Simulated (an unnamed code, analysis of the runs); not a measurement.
# Scatterers in a linear C chain, part 2 of 3

Wanted: T(E), conductance and thermopower of the chain with each of a few defects.

unnamed code; DFT PBEsol, plane waves, PAW; relaxation of a chain's period (the session's first sound run).

So far, conductance of the junction (G₀): step 5 (the open system, 18 atoms, spin collinear, defect OH placed …) 1.01. Also conductance of the lead as this run defines it (G₀): step 3 (the wire at its relaxed period) 2.00.

### 6. Landauer integrals, 18 atoms

This step: Landauer integrals over the computed T(E), interpolated linearly between its energies (analysis of the runs above).

Conductance and thermopower are moments of T(E) over the thermal window; sliding the window along E stands for a gate that leaves T(E) rigid.

This step gave:

- conductance at 300 K, interpolated from T(E): 1.008 G₀
- thermopower at 300 K: -0.9281 μV/K
- Lorenz number over L0: 0.9990
- spin polarisation of the transmission: -6.913 %

T(E) held rigid; rough near sharp steps of T(E). Conductance at 300 K against shift of the leads' level:

| shift of the leads' level (eV) | conductance at 300 K (G₀) |
| --- | --- |
| -1.65 | 0.633 |
| -1.55 | 0.652 |
| -1.40 | 0.683 |
| -1.30 | 0.705 |
| -1.20 | 0.728 |
| -1.10 | 0.753 |
| -0.95 | 0.793 |
| -0.85 | 0.822 |
| -0.75 | 0.851 |
| -0.65 | 0.879 |
| -0.50 | 0.919 |
| -0.40 | 0.942 |
| -0.30 | 0.963 |
| -0.15 | 0.988 |
| -0.05 | 1.00 |
| 0.05 | 1.01 |
| 0.15 | 1.03 |
| 0.30 | 1.04 |
| 0.40 | 1.05 |
| 0.50 | 1.07 |
| 0.65 | 1.08 |
| 0.75 | 1.09 |
| 0.85 | 1.09 |
| 0.95 | 1.10 |
| 1.10 | 1.10 |
| 1.20 | 1.10 |
| 1.30 | 1.10 |
| 1.40 | 1.10 |
| 1.55 | 1.09 |
| 1.65 | 1.09 |

T(E) held rigid; rough near sharp steps of T(E). Thermopower at 300 K against shift of the leads' level:

shift of the leads' level (eV), thermopower at 300 K (μV/K) and a bar from the least value:
```
     -1.6      -2.25 ###
     -1.4      -2.28 ###
     -1.2      -2.42 ##
     -1.0      -2.55 
     -0.8      -2.53 
     -0.6      -2.22 ####
     -0.4      -1.70 ##########
     -0.2      -1.21 ###############
      0.0      -0.93 ##################
      0.2      -0.82 ####################
      0.4      -0.74 ####################
      0.6      -0.60 ######################
      0.8      -0.37 #########################
      1.0      -0.14 ###########################
      1.2       0.03 #############################
      1.4       0.11 ##############################
      1.6       0.10 ##############################
```

The two levels move by half the bias each and T(E) is held rigid. Current from the zero-bias T(E) against bias:

| bias (V) | current from the zero-bias T(E) (μA) |
| --- | --- |
| 0.000 | 0 |
| 0.100 | 7.81 |
| 0.200 | 15.6 |
| 0.300 | 23.4 |
| 0.400 | 31.2 |
| 0.500 | 39.0 |
| 0.600 | 46.8 |
| 0.700 | 54.6 |
| 0.800 | 62.3 |
| 0.900 | 70.0 |
| 1.000 | 77.7 |
| 1.100 | 85.4 |
| 1.200 | 93.1 |
| 1.300 | 101 |
| 1.400 | 108 |
| 1.500 | 116 |
| 1.600 | 123 |
| 1.700 | 131 |
| 1.800 | 138 |
| 1.900 | 145 |
| 2.000 | 153 |

By hand, Mott's formula: S = −(π²k²T/3e) d ln T/dE, and π²k²T/3e = 7.33 μV/K × eV at 300 K. The computed T is 2.00 at -0.075 eV and 2.03 at +0.065 eV (both spins added), so d ln T/dE ≈ 0.127 per eV and S ≈ -0.930 μV/K, against -0.928 from the integrals.

The thermopower is -0.928 μV/K. The Lorenz ratio is 1.00, where the Wiedemann-Franz law gives 1. Moving the level by up to 0.1 eV either way gives -1.0 to -0.86 μV/K.

### 7. The open system, 16 atoms, spin none, defect one atom moved sideways, not relaxed

This step: DFT PBEsol, plane waves, PAW; transmission of a junction in a chain (unnamed code).

System of this step: linear C chain, one atom moved sideways, not relaxed. The cell holds 16 atoms: 16 C. Its edges and angles: a = 7.500 Å, b = 7.500 Å, c = 20.498 Å, α = 90.0°, β = 90.0°, γ = 90.0°. Regions: held atoms, 8 atoms (8 C); free atoms, 8 atoms (8 C). Vacuum lies along a and b. The structure's axis is c.

The transmission is computed for this geometry, without spin, unlike the transmission run before.

input.yaml reads:

```yaml
crystal:
  lattice:
    - [7.5, 0.0, 0.0]
    - [0.0, 7.5, 0.0]
    - [0.0, 0.0, 20.4980740398]
  atoms:
    - { symbol: C, position: [0.5, 0.5, 0.0] }
    - { symbol: C, position: [0.5, 0.5, 0.0625] }
    - { symbol: C, position: [0.5, 0.5, 0.125] }
    - { symbol: C, position: [0.5, 0.5, 0.1875] }
    - { symbol: C, position: [0.5, 0.5, 0.25] }
    - { symbol: C, position: [0.5, 0.5, 0.3125] }
    - { symbol: C, position: [0.5, 0.5, 0.375] }
    - { symbol: C, position: [0.5, 0.5, 0.4375] }
    - { symbol: C, position: [0.606666667, 0.5, 0.5] }
    - { symbol: C, position: [0.5, 0.5, 0.5625] }
    - { symbol: C, position: [0.5, 0.5, 0.625] }
    - { symbol: C, position: [0.5, 0.5, 0.6875] }
    - { symbol: C, position: [0.5, 0.5, 0.75] }
    - { symbol: C, position: [0.5, 0.5, 0.8125] }
    - { symbol: C, position: [0.5, 0.5, 0.875] }
    - { symbol: C, position: [0.5, 0.5, 0.9375] }
kpoints:
  mp_grid: { grid: [1, 1, 6] }
scf:
  occupations: { method: fermi_dirac, width: 0.05 }
hamiltonian:
  xc: pbesol
output:
  transmission:
    e_range: [-2, 2]
    de: 0.035
    kmesh: [1, 1]
    reduced_basis: true
    leads: [[15, 0]]
  dos: { projected: true, e_range: [-4, 3] }
  write_potential: true
  write_density: true
  volumetric_format: npy
```

Launch:

```sh
> dft run input.yaml --threads 4 --pin off --max-ram 8192MiB --backend cpu --events-out ev --progress --plain --runs-dir out
```

It took 15 s on 4 threads of Arm Neoverse V2, shared host; peak memory 1.2 GiB; 48 s of CPU time.

This step gave:

* energy at zero smearing: -3926.7143 eV
* transmission at the energy nearest the Fermi level, one spin: 1.661
* step of the lead's Hamiltonian: 9.5 meV
* conductance of the junction: 1.660 G₀

Transmission, one spin against energy, zero at the Fermi level:

| energy (eV) | transmission, one spin |
| --- | --- |
| -2.000 | 1.74 |
| -1.790 | 1.74 |
| -1.615 | 1.74 |
| -1.405 | 1.75 |
| -1.195 | 1.75 |
| -0.985 | 1.74 |
| -0.810 | 1.74 |
| -0.600 | 1.73 |
| -0.390 | 1.71 |
| -0.215 | 1.69 |
| -0.005 | 1.66 |
| 0.205 | 1.62 |
| 0.415 | 1.58 |
| 0.590 | 1.54 |
| 0.800 | 1.49 |
| 1.010 | 1.44 |
| 1.185 | 1.40 |
| 1.395 | 1.34 |
| 1.605 | 1.29 |
| 1.815 | 1.24 |

The open channels of the lead, one spin stays at 2 for energy from -2 to 1.99 eV.

Projected DOS an atom over height of the atomic layer and energy from the Fermi level. Layers: C C C C C C C C C C C C C C C C (hydrogen named only where alone); broadened by a Gaussian of 0.15 eV, since few k-points sample the long cell.

Values in states/eV, 22 rows by 16 columns, each cell a mean:
```
0.307 0.124 0.271 0.187 0.192 0.265 0.131 0.348 0.401 0.348 0.131 0.265 0.192 0.187 0.271 0.124
0.174 0.098 0.162 0.119 0.134 0.149 0.108 0.197 0.234 0.197 0.108 0.149 0.134 0.119 0.162 0.098
0.110 0.118 0.109 0.121 0.105 0.124 0.104 0.133 0.256 0.133 0.104 0.124 0.105 0.121 0.109 0.118
0.112 0.245 0.118 0.237 0.132 0.223 0.151 0.222 0.526 0.222 0.151 0.223 0.132 0.237 0.118 0.245
0.156 0.321 0.160 0.313 0.173 0.302 0.190 0.327 0.637 0.327 0.190 0.302 0.173 0.313 0.160 0.321
0.112 0.311 0.113 0.309 0.117 0.308 0.123 0.353 0.360 0.353 0.123 0.308 0.117 0.309 0.113 0.311
0.073 0.216 0.073 0.216 0.073 0.218 0.074 0.256 0.181 0.256 0.074 0.218 0.073 0.216 0.073 0.216
0.188 0.160 0.187 0.164 0.183 0.171 0.175 0.206 0.433 0.206 0.175 0.171 0.183 0.164 0.187 0.160
0.286 0.185 0.284 0.190 0.277 0.202 0.263 0.260 0.660 0.260 0.263 0.202 0.277 0.190 0.284 0.185
0.272 0.192 0.265 0.205 0.248 0.230 0.226 0.312 0.520 0.312 0.226 0.230 0.248 0.205 0.265 0.192
0.270 0.099 0.251 0.137 0.200 0.200 0.142 0.314 0.238 0.314 0.142 0.200 0.200 0.137 0.251 0.099
0.223 0.166 0.218 0.176 0.204 0.196 0.183 0.262 0.399 0.262 0.183 0.196 0.204 0.176 0.218 0.166
0.239 0.274 0.244 0.266 0.256 0.252 0.270 0.297 0.687 0.297 0.270 0.252 0.256 0.266 0.244 0.274
0.239 0.253 0.245 0.245 0.249 0.250 0.242 0.334 0.575 0.334 0.242 0.250 0.249 0.245 0.245 0.253
0.124 0.247 0.184 0.157 0.257 0.138 0.217 0.297 0.310 0.297 0.217 0.138 0.257 0.157 0.184 0.247
0.196 0.310 0.260 0.220 0.321 0.225 0.262 0.381 0.528 0.381 0.262 0.225 0.321 0.220 0.260 0.310
0.220 0.348 0.316 0.230 0.361 0.295 0.247 0.466 0.692 0.466 0.247 0.295 0.361 0.230 0.316 0.348
0.191 0.258 0.237 0.196 0.271 0.225 0.203 0.380 0.534 0.380 0.203 0.225 0.271 0.196 0.237 0.258
0.387 0.225 0.186 0.383 0.266 0.167 0.361 0.428 0.399 0.428 0.361 0.167 0.266 0.383 0.186 0.225
0.587 0.297 0.202 0.559 0.410 0.170 0.470 0.661 0.592 0.661 0.470 0.170 0.410 0.559 0.202 0.297
0.366 0.220 0.167 0.358 0.286 0.135 0.305 0.494 0.484 0.494 0.305 0.135 0.286 0.358 0.167 0.220
0.100 0.293 0.466 0.262 0.098 0.330 0.490 0.348 0.203 0.348 0.490 0.330 0.098 0.262 0.466 0.293
```
Columns: height of the atomic layer (Å) from 0 to 19.2; rows upwards: energy from the Fermi level (eV) from -3.98 to 1.47.

The conductance is 1.66 G₀, with 2 channels a spin open in the lead. The lead's Hamiltonian steps by 9.5 meV, which the program lets pass, though it counts in the error estimate.

### 8. Conductance and thermopower from T(E), 16 atoms

This step: Landauer integrals over the computed T(E), interpolated linearly between its energies (analysis of the runs above).

This step gave:

| Property | Result |
| --- | --- |
| conductance at 300 K, interpolated from T(E) | 1.660 G₀ |
| thermopower at 300 K | 0.7338 μV/K |

T(E) held rigid; rough near sharp steps of T(E). Conductance at 300 K against shift of the leads' level:

| shift of the leads' level (eV) | conductance at 300 K (G₀) |
| --- | --- |
| -1.65 | 1.74 |
| -1.55 | 1.75 |
| -1.45 | 1.75 |
| -1.40 | 1.75 |
| -1.30 | 1.75 |
| -1.20 | 1.75 |
| -1.10 | 1.74 |
| -1.05 | 1.74 |
| -0.95 | 1.74 |
| -0.85 | 1.74 |
| -0.75 | 1.74 |
| -0.65 | 1.73 |
| -0.60 | 1.73 |
| -0.50 | 1.72 |
| -0.40 | 1.71 |
| -0.30 | 1.70 |
| -0.20 | 1.69 |
| -0.15 | 1.68 |
| -0.05 | 1.67 |
| 0.05 | 1.65 |
| 0.15 | 1.63 |
| 0.20 | 1.62 |
| 0.30 | 1.60 |
| 0.40 | 1.58 |
| 0.50 | 1.56 |
| 0.60 | 1.54 |
| 0.65 | 1.53 |
| 0.75 | 1.50 |
| 0.85 | 1.48 |
| 0.95 | 1.45 |
| 1.05 | 1.43 |
| 1.10 | 1.42 |
| 1.20 | 1.39 |
| 1.30 | 1.37 |
| 1.40 | 1.34 |
| 1.45 | 1.33 |
| 1.55 | 1.31 |
| 1.65 | 1.28 |

T(E) held rigid; rough near sharp steps of T(E). The thermopower at 300 K by shift of the leads' level:

shift of the leads' level (eV), thermopower at 300 K (μV/K) and a bar from the least value:
```
     -1.6      -0.02 
     -1.4      -0.01 
     -1.2       0.02 #
     -1.0       0.07 ##
     -0.8       0.15 ####
     -0.6       0.27 ######
     -0.4       0.41 #########
     -0.2       0.57 ############
      0.0       0.73 ################
      0.2       0.88 ###################
      0.4       1.00 #####################
      0.6       1.10 #######################
      0.8       1.18 #########################
      1.0       1.24 ##########################
      1.2       1.30 ###########################
      1.4       1.36 #############################
      1.6       1.43 ##############################
```

The two levels move by half the bias each and T(E) is held rigid. Current from the zero-bias T(E) against bias:

| bias (V) | current from the zero-bias T(E) (μA) |
| --- | --- |
| 0.000 | 0 |
| 0.100 | 12.9 |
| 0.200 | 25.7 |
| 0.300 | 38.6 |
| 0.400 | 51.4 |
| 0.500 | 64.2 |
| 0.600 | 77.0 |
| 0.700 | 89.8 |
| 0.800 | 103 |
| 0.900 | 115 |
| 1.000 | 128 |
| 1.100 | 141 |
| 1.200 | 153 |
| 1.300 | 166 |
| 1.400 | 179 |
| 1.500 | 191 |
| 1.600 | 204 |
| 1.700 | 216 |
| 1.800 | 229 |
| 1.900 | 241 |
| 2.000 | 253 |

The thermopower is 0.734 μV/K. The Lorenz ratio is 1.00, where the Wiedemann-Franz law gives 1. Moving the level by up to 0.1 eV either way gives 0.65 to 0.81 μV/K.

### 9. Relaxing the junction, 16 atoms, defect one C replaced by Y

This step: DFT PBEsol, plane waves, PAW; relaxation of a junction in a chain, ends held (unnamed code).

System of this step: linear C chain, one C replaced by Y. The cell holds 16 atoms: 15 C and 1 Y. Its edges and angles: a = 7.500 Å, b = 7.500 Å, c = 22.550 Å, α = 90.0°, β = 90.0°, γ = 90.0°. Regions: held atoms, 7 atoms (7 C); free atoms, 9 atoms (8 C and 1 Y). Vacuum lies along a and b. The structure's axis is c.

9 atoms at the defect are free to relax, while 7 stay where the perfect chain has them, so that the ends still repeat as a lead.

input.yaml reads:

```yaml
crystal:
  lattice:
    - [7.5, 0.0, 0.0]
    - [0.0, 7.5, 0.0]
    - [0.0, 0.0, 22.5500740398]
  atoms:
    - { symbol: C, position: [0.5, 0.5, 0.0] }
    - { symbol: C, position: [0.5, 0.5, 0.056812657] }
    - { symbol: C, position: [0.5, 0.5, 0.113625315] }
    - { symbol: C, position: [0.5, 0.5, 0.170437972] }
    - { symbol: C, position: [0.5, 0.5, 0.227250629] }
    - { symbol: C, position: [0.5, 0.5, 0.284063286] }
    - { symbol: C, position: [0.5, 0.5, 0.340875944] }
    - { symbol: C, position: [0.5, 0.5, 0.397688601] }
    - { symbol: "Y", position: [0.5, 0.5, 0.5], spin: 1.0 }
    - { symbol: C, position: [0.5, 0.5, 0.602311399] }
    - { symbol: C, position: [0.5, 0.5, 0.659124056] }
    - { symbol: C, position: [0.5, 0.5, 0.715936714] }
    - { symbol: C, position: [0.5, 0.5, 0.772749371] }
    - { symbol: C, position: [0.5, 0.5, 0.829562028] }
    - { symbol: C, position: [0.5, 0.5, 0.886374685] }
    - { symbol: C, position: [0.5, 0.5, 0.943187343] }
magnetization:
  spin_polarized: true
kpoints:
  mp_grid: { grid: [1, 1, 3] }
scf:
  occupations: { method: fermi_dirac, width: 0.05 }
hamiltonian:
  xc: pbesol
relax:
  constraints: [{ sites: [0, 1, 2, 3, 13, 14, 15] }]
  f_tol: 0.03
  max_steps: 40
```

It took 54 s on 4 threads; peak memory 1.8 GiB; 3.3 min of CPU time.

Step by step:

| step | energy less that of the first step (eV) | largest force component (eV/Å) |
| --- | --- | --- |
| 1 | 0.0000 | 2.6095 |
| 2 | -0.1073 | 0.8870 |
| 3 | -0.1178 | 0.2386 |
| 4 | -0.1160 | 0.4016 |
| 5 | -0.1192 | 0.0605 |
| 6 | -0.1194 | 0.0103 |

Relaxation step 4 was tried and not accepted.

The run keeps the 16 symmetry operations that it works with, so distortions that break them were not tested.

The atoms that moved most (Å):

| atom | dx | dy | dz | length |
| --- | --- | --- | --- | --- |
| C11 | 0.000 | 0.000 | -0.043 | 0.043 |
| C7 | 0.000 | 0.000 | 0.043 | 0.043 |
| C10 | 0.000 | 0.000 | -0.035 | 0.035 |
| C8 | 0.000 | 0.000 | 0.035 | 0.035 |
| C13 | 0.000 | 0.000 | -0.020 | 0.020 |
| C5 | 0.000 | 0.000 | 0.020 | 0.020 |
| C12 | 0.000 | 0.000 | -0.006 | 0.006 |
| C6 | 0.000 | 0.000 | 0.006 | 0.006 |

Numbers from this step:

| Item | Value |
| --- | --- |
| energy at zero smearing | -7475.7575 eV |
| total moment | 0.8254 μB |
| absolute moment | 2.055 μB |

The largest force component on a free atom ends at 0.010 eV/Å, under the limit of 0.03. Y ends nearest to C at 2.27 Å and C at 2.27 Å.

### 10. The open system, 16 atoms, spin collinear, defect one C replaced by Y

This step: DFT PBEsol, plane waves, PAW; transmission of a junction in a chain (unnamed code).

The transmission is computed for this geometry, now with spin, unlike the transmission run before, since moments are present or seeded here.

input.yaml reads:

```yaml
crystal:
  lattice:
    - [7.5, 0.0, 0.0]
    - [0.0, 7.5, 0.0]
    - [0.0, 0.0, 22.5500740398]
  atoms:
    - { symbol: C, position: [0.5, 0.5, 0.0] }
    - { symbol: C, position: [0.5, 0.5, 0.056812657] }
    - { symbol: C, position: [0.5, 0.5, 0.113625315] }
    - { symbol: C, position: [0.5, 0.5, 0.170437972] }
    - { symbol: C, position: [0.5, 0.5, 0.2281208051] }
    - { symbol: C, position: [0.5, 0.5, 0.2843122872], spin: 0.17 }
    - { symbol: C, position: [0.5, 0.5, 0.3427771737] }
    - { symbol: C, position: [0.5, 0.5, 0.3992602659], spin: 0.13 }
    - { symbol: "Y", position: [0.5, 0.5, 0.5], spin: -0.1 }
    - { symbol: C, position: [0.5, 0.5, 0.6007397341], spin: 0.13 }
    - { symbol: C, position: [0.5, 0.5, 0.6572228263] }
    - { symbol: C, position: [0.5, 0.5, 0.7156877128], spin: 0.17 }
    - { symbol: C, position: [0.5, 0.5, 0.7718791949] }
    - { symbol: C, position: [0.5, 0.5, 0.829562028] }
    - { symbol: C, position: [0.5, 0.5, 0.886374685] }
    - { symbol: C, position: [0.5, 0.5, 0.943187343] }
magnetization:
  spin_polarized: true
kpoints:
  mp_grid: { grid: [1, 1, 6] }
scf:
  occupations: { method: fermi_dirac, width: 0.05 }
hamiltonian:
  xc: pbesol
output:
  transmission:
    e_range: [-2, 2]
    de: 0.035
    kmesh: [1, 1]
    reduced_basis: true
    leads: [[15, 0]]
  dos: { projected: true, e_range: [-4, 3] }
  write_potential: true
  write_density: true
  volumetric_format: npy
```

It took 2.8 min on 4 threads; peak memory 2.4 GiB.

This step gave:

```yaml
energy_at_zero_smearing: -7475.7648 eV
total_moment: -1.644 μB
absolute_moment: 2.298 μB
transmission_at_the_energy_nearest_the_fermi_level_spin_up: 0.3084
transmission_at_the_energy_nearest_the_fermi_level_spin_down: 0.3581
step_of_the_lead_s_hamiltonian: 66.8 meV
conductance_of_the_junction: 0.3363 G₀
```

The transmission by energy, zero at the Fermi level:

| energy (eV) | spin up | spin down |
| --- | --- | --- |
| -2.000 | 0.0732 | 0.0857 |
| -1.790 | 0.0773 | 0.105 |
| -1.615 | 0.0777 | 0.126 |
| -1.405 | 0.0778 | 0.155 |
| -1.195 | 0.0803 | 0.185 |
| -0.985 | 0.0875 | 0.215 |
| -0.810 | 0.0988 | 0.236 |
| -0.600 | 0.122 | 0.260 |
| -0.390 | 0.161 | 0.286 |
| -0.215 | 0.213 | 0.312 |
| -0.005 | 0.308 | 0.358 |
| 0.205 | 0.456 | 0.428 |
| 0.415 | 0.664 | 0.538 |
| 0.590 | 0.874 | 0.673 |
| 0.800 | 1.14 | 0.904 |
| 1.010 | 1.37 | 1.21 |
| 1.185 | 1.52 | 1.49 |
| 1.395 | 1.66 | 1.77 |
| 1.605 | 1.76 | 1.93 |
| 1.815 | 1.84 | 1.99 |

The open channels of the lead by energy, zero at the Fermi level:

| energy (eV) | spin up | spin down |
| --- | --- | --- |
| -2.00 | 2 | 2 |
| -1.90 | 2 | 2 |
| -1.79 | 2 | 2 |
| -1.69 | 2 | 2 |
| -1.58 | 2 | 2 |
| -1.48 | 2 | 2 |
| -1.37 | 2 | 2 |
| -1.23 | 2 | 2 |
| -1.12 | 2 | 2 |
| -1.02 | 2 | 2 |
| -0.92 | 2 | 2 |
| -0.81 | 2 | 2 |
| -0.70 | 2 | 2 |
| -0.60 | 2 | 2 |
| -0.49 | 2 | 2 |
| -0.39 | 2 | 2 |
| -0.28 | 2 | 2 |
| -0.18 | 2 | 2 |
| -0.07 | 2 | 2 |
| -0.01 | 2 | 2 |
| 0.07 | 2 | 2 |
| 0.17 | 2 | 2 |
| 0.28 | 2 | 2 |
| 0.38 | 2 | 2 |
| 0.48 | 2 | 2 |
| 0.59 | 2 | 2 |
| 0.69 | 2 | 2 |
| 0.80 | 2 | 2 |
| 0.91 | 2 | 2 |
| 1.01 | 2 | 2 |
| 1.11 | 2 | 2 |
| 1.22 | 2 | 2 |
| 1.36 | 2 | 2 |
| 1.47 | 2 | 2 |
| 1.57 | 2 | 2 |
| 1.68 | 2 | 2 |
| 1.78 | 2 | 2 |
| 1.89 | 2 | 2 |
| 1.99 | 2 | 2 |

Projected DOS an atom over height of the atomic layer and energy from the Fermi level. Layers: C C C C C C C C Y C C C C C C C (hydrogen named only where alone); broadened by a Gaussian of 0.15 eV, since few k-points sample the long cell.

Ten even steps from '_' (0.00 states/eV) to '@' (6.22 states/eV), each cell a mean:
```
________________%%______________
________________@@______________
________________@@______________
________________++______________
________________--______________
________________==______________
__..__..________--________..__..
________________________________
________________________________
________________________________
..__..________..__..________..__
..____________..__..____________
________________________________
________________________________
__..____..__....__....__..____..
________..____..__..____..______
________________________________
..____..____..--__--..____..____
..____..____..--__--..____..____
________________________________
____..______..______..______..__
__..::____....______....____::..
```
Columns: height of the atomic layer (Å) from 0 to 21.3 (not evenly spaced); rows upwards: energy from the Fermi level (eV) from -3.98 to 1.47.

The conductance is 0.336 G₀, with 2 spin-up and 2 spin-down channels open in the lead. The lead's Hamiltonian steps by 66.8 meV, which the program calls too much for a lead. The largest term of the program's error estimate is 16 %.

(Part 2 of 3 ends here.)

[Logs are printed without paths, hosts, clocks, repeated set-up lines and the standing remarks that a program may print on its own settings, such as how far it seeks lower states.]

[Hosts, paths, dates, database ids (printed as entryN), source tags and the programs' standing remarks are cut or masked in the printed files.]
